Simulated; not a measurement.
# Au/1 ML Cr on Au(001), 2 substrate layers: parallel and opposed starts

Aim: find out whether Au/1 ML Cr on Au(001), 2 substrate layers carries moments, and which collinear order costs least.

Calculated with an electronic-structure code; PBE; plane-wave spin-polarised DFT, collinear, PAW, relaxation of atoms; PAW set soft_1.

### Step 1. The starting structure

The cell holds 4 atoms: 3 Au and 1 Cr. Its edges and angles: a = 2.878 Å, b = 2.878 Å, c = 19.641 Å, α = 90.0°, β = 90.0°, γ = 90.0°. pseudomorphic film on the measured substrate lattice, hard-sphere layer spacings, unrelaxed, 14 A of vacuum. Vacuum lies along c.

### Step 2. A first, coarse relaxation

The atoms that the input leaves free are moved downhill until their forces fall under the threshold; the cell stays fixed.

File input.yaml:

```yaml
crystal:
  lattice:
    - [2.877925, 0.0, 0.0]
    - [0.0, 2.877925, 0.0]
    - [0.0, 0.0, 19.6414]
  atoms:
    - { symbol: Au, position: [0.0, 0.0, 0.35639] }
    - { symbol: Au, position: [0.5, 0.5, 0.459998] }
    - { symbol: Cr, position: [0.0, 0.0, 0.551804], spin: 2.5 }
    - { symbol: Au, position: [0.5, 0.5, 0.64361] }
magnetization:
  spin_polarized: true
kpoints:
  mp_grid: { grid: [8, 8, 1] }
hamiltonian:
  xc: pbe
  pseudopotentials: { kind: paw, paw: { folder: soft_1 } }
scf:
  occupations: { method: fermi_dirac, width: 0.1 }
  lower_state_search: "off"
relax:
  adjacent_minimum: "off"
  f_tol: 0.05
  max_steps: 40
```

Launch:

```console
$ dft run input.yaml --threads 4 --pin off --max-ram 8192MiB --backend cpu --events-out ev --progress --plain --runs-dir out
```

Numbers of over 12 decimals in the logs are rounded to 6 here.

What it wrote:

```text
Engine: dft, aarch64-unknown-linux-gnu
Pseudopotentials: kind: paw
Pseudopotential: Au, paw, valence charge 19, recommended cutoff 420 eV (normal), soft_1/Au.paw
Pseudopotential: Cr, paw, valence charge 14, recommended cutoff 420 eV (normal), soft_1/Cr.paw
Functional definition: PBE
  parameter kappa = 0.804
  parameter beta = 0.066725
  exchange = pbe_x(kappa = kappa, mu = beta*pi^2/3)
  correlation = pbe_c(beta = beta)
Crystal: 4 atoms, lattice volume = 162.679 Å³
Basis set: ecut = 420 eV, 3173 PW (Γ), exchange–correlation on 40×40×270 points (8 copies of the dense FFT grid, shifted against one another)
Bands: 45, of which v1, the nominal top of the filled ones, is band 36 counted from 1 (35 counted from 0)
Symmetry: 8 space group operations
Space group: P4mm (ITA 99), of the structure as read, at distance tolerance 5.5e-5 Å
Magnetic group: BNS 99.163 (UNI 823), of the structure as read, at distance tolerance 5.5e-5 Å
k-points: 15 of 64
Non-local potential: Au, projectors of the file, l = 0: 3, l = 1: 2, l = 2: 2, l = 3: 1
Non-local potential: Cr, projectors of the file, l = 0: 3, l = 1: 2, l = 2: 3, l = 3: 1
PAW form: soft (Blöchl's): semilocal exchange-correlation on the pseudo side does not see the compensation charge
PAW one-centre angular grid: Au, 590 points (default); XC on 64 Gauss nodes
PAW one-centre angular grid: Cr, 590 points (default); XC on 64 Gauss nodes
Initial density: superposition of atomic densities (neutral atoms: chi_scale 0, normalization atom)
Starting moments: Σ|m| = 2.5 μB on 1 of 4 sites
Initial wavefunctions: pseudopotential atomic-orbital guess
Functional: x = pbe(κ = 0.804, μ = 0.219515), c = pbe(β = 0.066725)
SCF iter   1: F=—  HF=-42831.718115 eV  |F-HF|=—  |Δ(HF+E_count)|=         —  Δρ=4.95e-2 (↑4.95e-2 ↓2.65e-2)  dr2=7.84e0  dr2_m=6.14e-1  M=2.134 μB ∫|m|=2.218 μB  β_m=0.30  ethr=3.10e-3  ⟨swp⟩=9.5  Hψ=6072  notcnv=0  defer=5
preconditioner: auto → LDOS  [metal: Δε(μ)=0.013 eV  Ē_g=7.676 eV  σ=0.100 eV  W_gap=0.03  n_scr=34 (ndim 8)  ℏωp=18.2 eV  f_vac=0.549  D(μ)=5.29/eV (n_scr^D=42)]
spin=Collinear: LDOS preconditioning applied to the charge; magnetization (m = ρ↑ − ρ↓) channel mixes plain (no charge-response kernel on spin).
SCF iter   2: F=—  HF=-42830.151534 eV  |F-HF|=—  |Δ(HF+E_count)|=    1.57e0  Δρ=2.16e-2 (↑2.16e-2 ↓1.63e-2)  dr2=2.27e0  dr2_m=8.11e-2  M=2.469 μB ∫|m|=2.554 μB  β_m=1.00  ethr=3.10e-3  ⟨swp⟩=2.2  Hψ=2429  notcnv=0  defer=36
SCF iter   3: F=—  HF=-42829.799081 eV  |F-HF|=—  |Δ(HF+E_count)|=   3.52e-1  Δρ=1.58e-2 (↑1.14e-2 ↓1.58e-2)  dr2=3.90e-1  dr2_m=2.21e-1  M=2.996 μB ∫|m|=3.101 μB  β_m=1.00  ethr=3.10e-3  ⟨swp⟩=2.0  Hψ=2113  notcnv=0  defer=36
SCF iter   4: F=—  HF=-42829.911569 eV  |F-HF|=—  |Δ(HF+E_count)|=   1.12e-1  Δρ=8.83e-3 (↑2.66e-3 ↓8.83e-3)  dr2=1.52e-1  dr2_m=3.82e-2  M=3.264 μB ∫|m|=3.379 μB  β_m=1.00  ethr=5.50e-4  ⟨swp⟩=2.2  Hψ=2649  notcnv=0  defer=38
SCF iter   5: F=—  HF=-42829.943593 eV  |F-HF|=—  |Δ(HF+E_count)|=   3.20e-2  Δρ=5.88e-3 (↑2.98e-3 ↓5.88e-3)  dr2=3.46e-2  dr2_m=2.45e-2  M=3.448 μB ∫|m|=3.564 μB  β_m=0.30  ethr=2.13e-4  ⟨swp⟩=1.5  Hψ=1371  notcnv=0  defer=38
Mixer restart at iter 5: flushing history
spin-set hold released at iteration 5 (site moments contracting): the magnetisation degrees of freedom join the quasi-Newton model from the next iteration; the mixer history was flushed
SCF iter   6: F=—  HF=-42829.989699 eV  |F-HF|=—  |Δ(HF+E_count)|=   4.61e-2  Δρ=5.39e-3 (↑5.39e-3 ↓5.13e-3)  dr2=4.11e-3  dr2_m=3.93e-2  M=3.538 μB ∫|m|=3.656 μB  β_m=0.65  ethr=4.88e-5  ⟨swp⟩=1.9  Hψ=1646  notcnv=0  defer=38
SCF iter   7: F=—  HF=-42830.048144 eV  |F-HF|=—  |Δ(HF+E_count)|=   5.84e-2  Δρ=6.42e-3 (↑6.42e-3 ↓2.96e-3)  dr2=4.87e-2  dr2_m=3.22e-2  M=3.680 μB ∫|m|=3.799 μB  β_m=0.82  ethr=5.80e-6  ⟨swp⟩=2.8  Hψ=2639  notcnv=0  defer=38
SCF iter   8: F=—  HF=-42830.068920 eV  |F-HF|=—  |Δ(HF+E_count)|=   2.08e-2  Δρ=5.16e-3 (↑5.16e-3 ↓1.24e-3)  dr2=5.80e-2  dr2_m=8.59e-3  M=3.783 μB ∫|m|=3.901 μB  β_m=0.65  ethr=5.80e-6  ⟨swp⟩=2.9  Hψ=2875  notcnv=0  defer=39
SCF iter   9: F=—  HF=-42830.059067 eV  |F-HF|=—  |Δ(HF+E_count)|=   9.85e-3  Δρ=8.60e-4 (↑8.60e-4 ↓3.72e-4)  dr2=5.23e-3  dr2_m=1.52e-4  M=3.742 μB ∫|m|=3.862 μB  β_m=0.72  ethr=5.80e-6  ⟨swp⟩=2.9  Hψ=2739  notcnv=0  defer=40
SCF iter  10: F=—  HF=-42830.059142 eV  |F-HF|=—  |Δ(HF+E_count)|=   7.51e-5  Δρ=2.44e-4 (↑2.33e-4 ↓2.44e-4)  dr2=1.52e-4  dr2_m=7.11e-5  M=3.734 μB ∫|m|=3.854 μB  β_m=0.81  ethr=5.80e-6  ⟨swp⟩=1.5  Hψ=1352  notcnv=0  defer=40
SCF iter  11: F=—  HF=-42830.059236 eV  |F-HF|=—  |Δ(HF+E_count)|=   9.40e-5  Δρ=1.16e-4 (↑1.16e-4 ↓9.37e-5)  dr2=9.58e-5  dr2_m=2.20e-6  M=3.732 μB ∫|m|=3.853 μB  β_m=0.68  ethr=2.15e-7  ⟨swp⟩=3.2  Hψ=2813  notcnv=0  defer=40
SCF iter  12: F=-42830.059221 eV  HF=-42830.059222 eV  |F-HF|=1.01e-6  |Δ(HF+E_count)|=   1.40e-5  Δρ=3.90e-5 (↑3.90e-5 ↓1.14e-5)  dr2=2.27e-6  dr2_m=7.66e-7  M=3.730 μB ∫|m|=3.851 μB  ethr=8.80e-8  ⟨swp⟩=4.5  Hψ=4226  notcnv=0
SCF 1 converged in 12 iterations: F = -42830.059221 eV  dr2 = 2.27e-6
[...]
relax step   1: F+E_penalty+E_count = -42830.05922073 eV  Δ(F+E_penalty+E_count) = +0.000e0 eV  max|allowed force component| = 6.304e-1 eV/Å  Δτ_max = 0.0000 Å  (12 SCF iters, dr2 threshold 6.25e-5 eV, accepted)
[...]
relax step   2: F+E_penalty+E_count = -42830.13781808 eV  Δ(F+E_penalty+E_count) = -7.860e-2 eV  max|allowed force component| = 1.856e-1 eV/Å  Δτ_max = 0.1953 Å  (8 SCF iters, dr2 threshold 2.48e-5 eV, accepted)
[...]
relax step   3: F+E_penalty+E_count = -42830.14147130 eV  Δ(F+E_penalty+E_count) = -3.653e-3 eV  max|allowed force component| = 3.165e-2 eV/Å  Δτ_max = 0.0214 Å  (8 SCF iters, accepted)
SCF converged after 8 iterations
Magnetization: 3.8650 μB (37.4325 up, 33.5675 down)
Absolute magnetization: 4.0015 μB (∫|ρ↑−ρ↓|, with the PAW one-centre terms)
Spin contamination: 0.1571 ħ² per cell (⟨S²⟩ above its minimum at these occupations)
Per-site moments (μB) at R_I (Å): [(0.00891168, 1.1871440625), (0.052853, 1.147902), (3.377017, 1.140799), (0.100181, 1.140799)]
Free energy (F): -42830.141471 eV
Harris-Foulkes:  -42830.141471 eV  (|F-HF|=2.38e-9)
Internal energy: -42830.033404 eV  (E = F + TS)
E sigma→0 (E₀):  -42830.087438 eV
Entropy (-TS):   -0.108067 eV (-27.017 meV/atom)
Fermi energy:    4.953961 eV
--- Per-component energies (eV) ---
  E_band       = -1840.113103
  E_kinetic    = 2032.660684
  E_local      = -70285.718005  (includes V_loc(G=0)·N_el)
  E_nonlocal   = 341.583638
  E_hartree    = 34232.784003
  E_xc         = -758.693275
  E_vxc        = -927.434975  (∫ρ·V_xc dr)
  E_paw        = -30418.545989  (= ΣΔE_a)
  E_vpaw       = -1466.763143  (= ΣTr[D̂ρ^β])
  E_aug_tail   = 0.005831  (compensation charges beyond the density's cutoff)
  E_ewald      = 22025.889708
  E_smearing   = -0.108067  (= −TS)
  E_closure    = -0.000000  (closes the sum)
  Σ components = -42830.141471   (vs F -42830.141471, Δ=0.00e0)
--- Forces (eV/Å), atoms counted from 1 ---
  atom   1  Au    -0.00000000     0.00000000     0.02146477
  atom   2  Au    -0.00000000     0.00000000    -0.03162115
  atom   3  Cr    -0.00000000     0.00000000    -0.00395281
  atom   4  Au    -0.00000000     0.00000000     0.01420758
  max |Σ_I F_I| component: 9.84e-5 eV/Å
--- Relaxed structure (3 steps of the walk, 3 accepted, 0 SCFs on fresh bases) ---
  F+E_penalty+E_count = -42830.14147130 eV   max|allowed force component| = 3.165e-2 eV/Å
  atoms:
    - { symbol: Au, position: [0, 0.0, 0.346856] }
    - { symbol: Au, position: [0.5, 0.5, 0.458775] }
    - { symbol: Cr, position: [0, 0.0, 0.555412] }
    - { symbol: Au, position: [0.5, 0.5, 0.650759] }
```

The job ended after 23 s (4 threads of Arm Neoverse N1, shared host; peak memory 0.53 GiB).

Relaxation path:

```
step  energy less that of the first step (eV)  largest force component (eV/Å)
   1                                   0.0000                          0.6304
   2                                  -0.0786                          0.1856
   3                                  -0.0822                          0.0316
```

Forces are held to the 8 operations that the run works with; a distortion that breaks them can't arise in this run.

The atoms that moved most (Å):

```
atom     dx     dy      dz  length
 Au1  0.000  0.000  -0.187   0.187
 Au4  0.000  0.000   0.140   0.140
 Cr3  0.000  0.000   0.071   0.071
 Au2  0.000  0.000  -0.024   0.024
```

Final coordinates:

```xyz
4
Lattice="2.8779 0.0000 0.0000 0.0000 2.8779 0.0000 0.0000 0.0000 19.6414" Properties=species:S:1:pos:R:3
Au    0.0000    0.0000    6.8127
Au    1.4390    1.4390    9.0110
Cr    0.0000    0.0000   10.9091
Au    1.4390    1.4390   12.7818
```

The relaxation ends 21 meV an atom lower, with a largest force component of 0.032 eV/Å.

### Step 3. Relaxation

Starting from the last geometry, the atoms are relaxed further.

input.yaml, the sections that differ from step 2:

```yaml
crystal:
  lattice:
    - [2.877925, 0.0, 0.0]
    - [0.0, 2.877925, 0.0]
    - [0.0, 0.0, 19.6414]
  atoms:
    - { symbol: Au, position: [0.0, 0.0, 0.34685619] }
    - { symbol: Au, position: [0.5, 0.5, 0.45877521] }
    - { symbol: Cr, position: [0.0, 0.0, 0.55541187], spin: 2.5 }
    - { symbol: Au, position: [0.5, 0.5, 0.65075872] }
kpoints:
  mp_grid: { grid: [12, 12, 1] }
relax:
  adjacent_minimum: "off"
  f_tol: 0.01
  max_steps: 60
# magnetization, hamiltonian, scf: as in step 2
```

What it wrote:

```text
[...]
Crystal: 4 atoms, lattice volume = 162.679 Å³
Basis set: ecut = 420 eV, 3173 PW (Γ), exchange–correlation on 40×40×270 points (8 copies of the dense FFT grid, shifted against one another)
Bands: 45, of which v1, the nominal top of the filled ones, is band 36 counted from 1 (35 counted from 0)
Symmetry: 8 space group operations
[...]
k-points: 28 of 144
[...]
Starting moments: Σ|m| = 2.5 μB on 1 of 4 sites
[...]
SCF iter   1: F=—  HF=-42831.759890 eV  |F-HF|=—  |Δ(HF+E_count)|=         —  Δρ=4.97e-2 (↑4.97e-2 ↓2.65e-2)  dr2=8.35e0  dr2_m=5.65e-1  M=2.217 μB ∫|m|=2.300 μB  β_m=0.30  ethr=3.10e-3  ⟨swp⟩=8.5  Hψ=10987  notcnv=0  defer=13
[...]
SCF iter  12: F=-42830.156302 eV  HF=-42830.156302 eV  |F-HF|=2.63e-7  |Δ(HF+E_count)|=   2.43e-6  Δρ=1.74e-5 (↑1.74e-5 ↓8.30e-6)  dr2=7.41e-7  dr2_m=1.55e-7  M=3.817 μB ∫|m|=3.973 μB  ethr=3.52e-9  ⟨swp⟩=3.2  Hψ=9754  notcnv=0
SCF 1 converged in 12 iterations: F = -42830.156302 eV  dr2 = 7.41e-7
[...]
relax step   1: F+E_penalty+E_count = -42830.15630178 eV  Δ(F+E_penalty+E_count) = +0.000e0 eV  max|allowed force component| = 2.529e-2 eV/Å  Δτ_max = 0.0000 Å  (12 SCF iters, dr2 threshold 2.50e-6 eV, accepted)
[...]
relax step   2: F+E_penalty+E_count = -42830.15635804 eV  Δ(F+E_penalty+E_count) = -5.627e-5 eV  max|allowed force component| = 1.508e-2 eV/Å  Δτ_max = 0.0094 Å  (7 SCF iters, accepted)
[...]
relax step   3: F+E_penalty+E_count = -42830.15639585 eV  Δ(F+E_penalty+E_count) = -3.781e-5 eV  max|allowed force component| = 9.349e-4 eV/Å  Δτ_max = 0.0040 Å  (5 SCF iters, accepted)
SCF converged after 5 iterations
Magnetization: 3.8151 μB (37.4075 up, 33.5925 down)
Absolute magnetization: 3.9757 μB (∫|ρ↑−ρ↓|, with the PAW one-centre terms)
[...]
Per-site moments (μB) at R_I (Å): [(0.00123694, 1.1871440625), (0.057789, 1.148320), (3.357635, 1.140309), (0.096123, 1.140309)]
Free energy (F): -42830.156396 eV
[...]
Internal energy: -42830.050833 eV  (E = F + TS)
E sigma→0 (E₀):  -42830.103614 eV
Entropy (-TS):   -0.105563 eV (-26.391 meV/atom)
Fermi energy:    4.925863 eV
[...]
--- Forces (eV/Å), atoms counted from 1 ---
  atom   1  Au     0.00000000     0.00000000     0.00027642
  atom   2  Au     0.00000000     0.00000000     0.00045590
  atom   3  Cr     0.00000000     0.00000000    -0.00093802
  atom   4  Au    -0.00000000     0.00000000     0.00019325
  max |Σ_I F_I| component: 1.25e-5 eV/Å
--- Relaxed structure (3 steps of the walk, 3 accepted, 0 SCFs on fresh bases) ---
  F+E_penalty+E_count = -42830.15639585 eV   max|allowed force component| = 9.349e-4 eV/Å
  atoms:
    - { symbol: Au, position: [0, 0.0, 0.347132] }
    - { symbol: Au, position: [0.5, 0.5, 0.458663] }
    - { symbol: Cr, position: [0, 0.0, 0.555375] }
    - { symbol: Au, position: [0.5, 0.5, 0.650632] }
```

The job ended after 38 s (4 threads; peak memory 0.63 GiB).

Relaxation path:

```
step  energy less that of the first step (eV)  largest force component (eV/Å)
   1                                   0.0000                          0.0253
   2                                  -0.0001                          0.0151
   3                                  -0.0001                          0.0009
```

The run keeps the 8 symmetry operations that it works with, so distortions that break them were not tested.

Final coordinates:

```xyz
4
Lattice="2.8779 0.0000 0.0000 0.0000 2.8779 0.0000 0.0000 0.0000 19.6414" Properties=species:S:1:pos:R:3
Au    0.0000    0.0000    6.8182
Au    1.4390    1.4390    9.0088
Cr    0.0000    0.0000   10.9083
Au    1.4390    1.4390   12.7793
```

From the first step to the last the energy fell by 0.000 eV, and the largest move was 0.005 Å (Au1).

### Step 4. Order 1, typed as ferro +

The first start has every moment pointing the same way.

input.yaml, the sections that differ from step 3:

```yaml
crystal:
  lattice:
    - [2.877925, 0.0, 0.0]
    - [0.0, 2.877925, 0.0]
    - [0.0, 0.0, 19.6414]
  atoms:
    - { symbol: Au, position: [0.0, 0.0, 0.34713241] }
    - { symbol: Au, position: [0.5, 0.5, 0.45866255] }
    - { symbol: Cr, position: [0.0, 0.0, 0.55537481], spin: 2.5 }
    - { symbol: Au, position: [0.5, 0.5, 0.65063221] }
checkpoint:
  write: ground.run
  compress: false
  write_wavefunctions: false
  write_every: 100000
# magnetization, kpoints, hamiltonian, scf: as in step 3
# relax: removed
```

What it wrote:

```text
[...]
Crystal: 4 atoms, lattice volume = 162.679 Å³
Basis set: ecut = 420 eV, 3173 PW (Γ)
Bands: 45, of which v1, the nominal top of the filled ones, is band 36 counted from 1 (35 counted from 0)
Symmetry: 8 space group operations
[...]
k-points: 28 of 144
[...]
Starting moments: Σ|m| = 2.5 μB on 1 of 4 sites
[...]
SCF iter   1: F=—  HF=-42831.759937 eV  |F-HF|=—  |Δ(HF+E_count)|=         —  Δρ=4.97e-2 (↑4.97e-2 ↓2.65e-2)  dr2=8.33e0  dr2_m=5.65e-1  M=2.215 μB ∫|m|=2.299 μB  β_m=0.30  ethr=3.10e-3  ⟨swp⟩=8.5  Hψ=11003  notcnv=0  defer=13
[...]
SCF iter  14: F=-42830.156387 eV  HF=-42830.156387 eV  |F-HF|=2.69e-8  |Δ(HF+E_count)|=   2.69e-8  Δρ=3.96e-6 (↑3.96e-6 ↓1.71e-6)  dr2=3.87e-8  dr2_m=8.81e-9  M=3.815 μB ∫|m|=3.972 μB  ethr=1.41e-10  ⟨swp⟩=1.7  Hψ=6570  notcnv=0
SCF 1 converged in 14 iterations: F = -42830.156387 eV  dr2 = 3.87e-8
[...]
SCF converged after 14 iterations
Magnetization: 3.8151 μB (37.4075 up, 33.5925 down)
Absolute magnetization: 3.9757 μB (∫|ρ↑−ρ↓|, with the PAW one-centre terms)
[...]
Per-site moments (μB) at R_I (Å): [(0.00123781, 1.1871440625), (0.057790, 1.148320), (3.357628, 1.140309), (0.096121, 1.140309)]
Free energy (F): -42830.156387 eV
[...]
Internal energy: -42830.050824 eV  (E = F + TS)
E sigma→0 (E₀):  -42830.103605 eV
Entropy (-TS):   -0.105563 eV (-26.391 meV/atom)
Fermi energy:    4.925968 eV
[...]
```

Elapsed: 20 s, on 4 threads; peak memory 0.59 GiB.

In the SCF lines HF is the Harris–Foulkes energy and dr2 the Hartree energy of the density residual, in eV; the loop may stop once dr2 is under the threshold and the program's other checks hold. Hψ counts applications of the Hamiltonian.

Site moment by atom:

```
atom  site moment (μB)
 Au1              0.00
 Au2              0.06
 Cr3              3.36
 Au4              0.10
```

The run ends ferromagnetic, with moments up to 3.36 μB.

(Part 1 of 2 ends here.)

[Logs and program files are shortened in this print: banners, set-up blocks, solver, clock and traceback lines can be left out without a mark of their own.]

[Logs are printed without paths, hosts, clocks, repeated set-up lines and the standing remarks that a program may print on its own settings, such as how far it seeks lower states.]

[Hosts, paths, dates, database ids (printed as entryN), source tags and the programs' standing remarks are cut or masked in the printed files.]

[Where a cell is said to come from a database of computed structures, the database is the Materials Project.]
